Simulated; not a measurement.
# Calculated records

**Sb2Se3 quintuple layer monolayer in a perpendicular field**

The cell holds 5 atoms: 3 Se and 2 Sb. Its edges and angles: a = 4.007 Å, b = 4.007 Å, c = 24.892 Å, α = 90.0°, β = 90.0°, γ = 120.0°. Vacuum lies along c.

```xyz
5
Lattice="4.0074 0.0000 0.0000 -2.0037 3.4705 0.0000 0.0000 0.0000 24.8920" Properties=species:S:1:pos:R:3
Se    0.0000    2.3137    9.0000
Sb    2.0037    1.1568   10.5647
Se    0.0000    0.0000   12.4460
Sb    0.0000    2.3137   14.3272
Se    2.0037    1.1568   15.8920
```

* method: plane-wave DFT, PBE-D3(BJ), built-in PAW (and 1 further level or step)
* program: unnamed code
* settings of one run: cutoff 420 eV, 12×12×1 k-mesh, smearing width 0.02585 eV, 1 layers, stack Sb2Se3 quintuple layer monolayer
* cost: 4 runs, 3.2 min in all on 2 threads of Arm Neoverse V2, shared host (the runs of this entry)
* notes: The program’s warnings: xc potential rough in thin density. Semilocal functionals give gaps that are too small, and excitons are not included. Spin-orbit coupling is left out, which matters for the bands of elements this heavy.
* gap without field: 0.606 eV
* ionisation energy, upper face: 5.41 eV
* electron affinity, upper face: 4.81 eV
* equivalent conductor thickness, atoms held: 8.93 Å

The induced dipole equals that of a perfect conductor 8.93 Å thick, while the outer atoms lie 6.89 Å apart; an out-of-plane ε follows only once a thickness t is chosen, by 1 − 1/ε = 8.93 Å / t. The gap stays within 0.01 eV of 0.61 eV over the fields run, up to 0.1 V/Å in size.

[Logs are printed without paths, hosts, clocks, repeated set-up lines and the standing remarks that a program may print on its own settings, such as how far it seeks lower states.]

[Hosts, paths, dates, database ids (printed as entryN), source tags and the programs' standing remarks are cut or masked in the printed files.]

[Maps of the electrostatic potential energy from the program leave out the sawtooth potential of an applied field or a dipole correction, so their vacuum need not be flat; planar profiles and work functions include it.]
